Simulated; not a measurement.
# Gate voltage and capacitance of a hole-charged bismuthene monolayer

## Problem

A bismuthene monolayer faces a single gate across a vacuum gap and is charged with holes. The gap is only a few ångströms wide, closer to the double layer of an electrolyte gate than to an oxide. At such distances the gate voltage does more than build up a field. It must also move the Fermi level into the valence band, and the monolayer's own polarisability affects the effective width of the gap.

Two valence bands, one light and one heavy, meet at the band edge at Γ. The unnumbered steps q_x, q_y and energies δ_x, δ_y belong to band 1, and those with the added index 1 to band 2. The gate distance, the two hole densities and the electronic temperature are those chosen for the charged runs [1]; the other data, apart from the constants and the valley count, are computed results. The bands and the polarisability come from PBE-D3(BJ), the geometry of the gated sheet from LDA. Spin-orbit coupling is left out and the atoms are held.

| quantity | symbol | value | unit | origin |
| --- | --- | --- | --- | --- |
| distance from the outermost atoms to the gate's charge plane | g | 4.000 | Å | computed [1] |
| distance between the sheet's outer atomic planes | t | 1.717 | Å | computed [1] |
| dipole of a cell per unit field along the normal, free bismuthene monolayer, atoms held, small fields | α_a | 0.4194 | e Å²/V | computed [2] |
| area of its cell | A_a | 15.84 | Å² | computed [2] |
| electronic temperature of the charged runs, k_BT | k_BT | 0.05000 | eV | computed [1] |
| lower density of holes | n_1 | 1.000×10¹³ | cm⁻² | computed [1] |
| higher density | n_2 | 3.000×10¹³ | cm⁻² | computed [1] |
| valleys at Γ | g_v | 1 | – | from the symmetry of the zone |
| step in k from the valence edge at Γ, first direction, band 1 | q_x | 0.05302 | 1/Å | computed [3] |
| change of the band energy over it | δ_x | 0.2091 | eV | computed [3] |
| step in k from the valence edge at Γ, second direction, band 1 | q_y | 0.06123 | 1/Å | computed [3] |
| change of the band energy over it | δ_y | 0.2612 | eV | computed [3] |
| step in k from the valence edge at Γ, first direction, band 2 | q_x1 | 0.05302 | 1/Å | computed [3] |
| change of the band energy over it | δ_x1 | 0.02430 | eV | computed [3] |
| step in k from the valence edge at Γ, second direction, band 2 | q_y1 | 0.06123 | 1/Å | computed [3] |
| change of the band energy over it | δ_y1 | 0.03300 | eV | computed [3] |

[1] Computed: unnamed code, plane-wave DFT, LDA, built-in PAW.

[2] Computed: unnamed code, plane-wave DFT, PBE-D3(BJ), built-in PAW; response to a field along the normal, atoms held.

[3] Computed: unnamed code, plane-wave DFT, PBE-D3(BJ), built-in PAW.

Constants: ħ^2/2m_0 = 3.81 eV Å²; e = 1.6022×10⁻¹⁹ C; ε_0 = 8.8542×10⁻¹² F/m.

1. Find the density of states at the valence edge and the quantum capacitance in the degenerate limit.
2. Find the geometric capacitance, allowing for the polarisability of the monolayer.
3. Find the Fermi level at each of the two hole densities, at the electronic temperature given.
4. What change of gate voltage takes the monolayer from the lower density to the higher, and what mean capacitance does this imply?

## Solution

### Two contributions to the voltage

The gate voltage changes the electrostatic potential of the monolayer and the position of its Fermi level relative to the bands. In magnitude,

dV = e dn/C_g + dμ/e

where μ is counted from the valence edge into the band. With e²dn/dμ as the quantum capacitance C_q, this is the series law 1/C = 1/C_g + 1/C_q. The bands are taken as rigid: they shift with the potential but keep their shape as holes are added.

### Density of states of the two bands

Each band is approximated by a parabola, whose mass in units of m₀ follows from the energy change over a small step in k:

m_i = (ħ²/2m₀) q_i²/δ_i, m = √(m_x m_y)

For the light band,

m₁ = 3.81 × 0.05302 × 0.06123 / √(0.2091 × 0.2612) = 0.0529 m₀

and for the heavy band,

m₂ = 3.81 × 0.05302 × 0.06123 / √(0.02430 × 0.03300) = 0.437 m₀

A parabolic band in two dimensions has a constant density of states, g_s g_v m/(2πħ²). With g_s = 2 for spin, and both bands starting at the same edge, the masses add:

D = g_v(m₁ + m₂)/(πħ²)

Since ħ²/m₀ is twice the tabulated constant, and 1 Å⁻² = 10¹⁶ cm⁻²,

D = (0.0529 + 0.437)/(2π × 3.81) × 10¹⁶ = 2.046×10¹⁴ eV⁻¹ cm⁻²

The heavy band supplies about nine tenths of this. In the degenerate limit,

C_q = e²D = 1.6022×10⁻¹⁹ × 2.046×10¹⁴ × 10⁶ = 32.8 µF/cm²

Here one factor e is absorbed by expressing D per eV, and 10⁶ converts F to µF.

### Field and screening

Let the holes lie on the mid-plane. With one gate, the whole field E = en/ε₀ runs from the gate to that plane, and none continues beyond it. In vacuum the potential drop would be E(g + t/2).

A uniform field through the entire sheet induces a dipole that reduces the drop by ℓE, with ℓ = α_a/(ε₀A_a). If the layer responds locally, a field through half of it is screened by half that length:

d_v = g + t/2 − ℓ/2, C_g = ε₀/d_v

In units suited to α_a,

ε₀ = 8.8542×10⁻¹² / 1.6022×10⁻¹⁹ × 10⁻¹⁰ = 0.005526 e/(V Å)

ℓ = 0.4194/(0.005526 × 15.84) = 4.791 Å

d_v = 4.000 + 1.717/2 − 4.791/2 = 2.463 Å

With 1 F/m² = 100 µF/cm²,

C_g = 8.8542×10⁻¹² / (2.463×10⁻¹⁰) × 100 = 3.595 µF/cm²

The screening length exceeds the distance between the atomic planes, so the polarisable electron cloud must reach well outside them.

### Fermi level at finite temperature

Filling a constant density of states with the Fermi function gives

n = D k_BT ln[1 + exp(μ/k_BT)]

μ = k_BT ln[exp(n/(D k_BT)) − 1]

With D k_BT = 1.023×10¹³ cm⁻²,

μ₁ = 0.05000 × ln[exp(0.9775) − 1] = 0.0253 eV

μ₂ = 0.05000 × ln[exp(2.933) − 1] = 0.144 eV

Differentiation gives dn/dμ = D[1 − exp(−n/(D k_BT))]. At the lower density the bracket is only about 0.6, so the degenerate value of C_q is not yet reached there.

### Voltage between the two densities

The density changes by 2.000×10¹³ cm⁻². The field contributes

e(n₂ − n₁)/C_g = 1.6022×10⁻¹⁹ × 2.000×10¹³ / (3.595×10⁻⁶) = 0.891 V

and the Fermi level contributes 0.144 − 0.0253 = 0.1187 V. Together,

ΔV = 0.891 + 0.1187 = 1.010 V

The mean capacitance is

C = 1.6022×10⁻¹⁹ × 2.000×10¹³ / 1.010 × 10⁶ = 3.173 µF/cm²

The reference is a set of self-consistent LDA calculations of the charged sheet with an explicit gate.

| quantity | this estimate | held against | unit | estimate less reference |
| --- | --- | --- | --- | --- |
| change of gate voltage; reference: self-consistent runs of the charged sheet with explicit gate | 1.010 | 1.152 (a) | V | −0.142 (−12.3 %) |
| mean capacitance | 3.173 | 2.782 (a) | µF/cm² | +0.391 (+14.1 %) |
| geometric capacitance alone, for contrast | 3.595 | 2.782 (a) | µF/cm² | +0.813 (+29 %) |

(a) Full calculation, as in [1].

## What the miss says about bismuthene

The estimated voltage is 0.142 V too low. Including the Fermi-level shift roughly halves the error in the capacitance, but the remaining miss is larger than the whole shift. The total voltage alone therefore does not test the calculated density of states; its two parts have to be compared separately.

**Band filling** is not the cause. In the full calculation the Fermi level moves by about 0.11 eV against a deep level at Γ, close to the 0.1187 eV of the model. The small difference even has the wrong sign to explain a voltage that is too low.

**Screening** carries the miss. The field part amounts to about 0.36 V per ångström of d_v, so the miss corresponds to about 0.4 Å. To see where it arises, split the one-sided field into a uniform field E/2 across the whole layer and a field of the same strength that points in opposite directions in the two halves. Only the uniform part induces a dipole, and this dipole reduces the drop between the gate and the vacuum behind the layer.

In the full calculation that drop grows by about 0.12 V more than the model allows, so the induced dipole is about a seventh smaller than α_a implies. This is most of the miss. A further 0.03 V or so is a shift of the bands against the vacuum behind the layer, which the model leaves out. The polarisability was computed with PBE-D3(BJ) for a free monolayer, whereas the charged runs use LDA, another geometry and a gate close to the atoms. The comparison does not separate the effects of these differences.

For this sheet the simple model gives the gate voltage to about an eighth, with the main error in the dipole that the field induces in a very thin, highly polarisable layer. Real bismuthene adds another doubt that this comparison cannot reveal, since both sides omit spin-orbit coupling. In bismuth that coupling is strong: it separates the two bands that meet at Γ and reshapes the valence edge. Halving D would add a little under 0.1 V, so the quantum capacitance found here should not be carried over to a measured sample without bands that include the coupling.

Wall times in the study that this comes from, which may hold more runs than are used here (Bi, 2 atoms, cutoff 420 eV), on shared hosts:

| run | level | charge | k-mesh | hardware | runs | wall time |
| --- | --- | --- | --- | --- | --- | --- |
| SCF, bands and DOS | LDA | 0 | 48×48×1 | 4 threads of Arm Neoverse V1 | 1 | 82 s |
| SCF | LDA | -0.015317 | 48×48×1 | 4 threads of Arm Neoverse V1 | 1 | 89 s |
| SCF | LDA | +0.015317 | 48×48×1 | 4 threads of Arm Neoverse V1 | 1 | 86 s |
| SCF | LDA | -0.045951 | 48×48×1 | 4 threads of Arm Neoverse V1 | 1 | 82 s |
| SCF | LDA | +0.045951 | 48×48×1 | 4 threads of Arm Neoverse V1 | 1 | 87 s |
| SCF, bands and DOS | LDA | -0.153169 | 48×48×1 | 4 threads of Arm Neoverse V1 | 1 | 87 s |
| SCF, bands and DOS | LDA | +0.153169 | 48×48×1 | 4 threads of Arm Neoverse V1 | 1 | 88 s |
| SCF, bands and DOS | PBE-D3(BJ) | 0 | 12×12×1 | 2 threads of AMD EPYC 7R43 (Zen 3) | 2 | 27 to 29 s each |
| SCF and bands | PBE-D3(BJ) | 0 | 12×12×1 | 2 threads of AMD EPYC 7R43 (Zen 3) | 4 | 16 to 18 s each |
| relaxation of atoms | PBE-D3(BJ) | 0 | 12×12×1 | 2 threads of AMD EPYC 7R43 (Zen 3) | 2 | 10 to 11 s each |
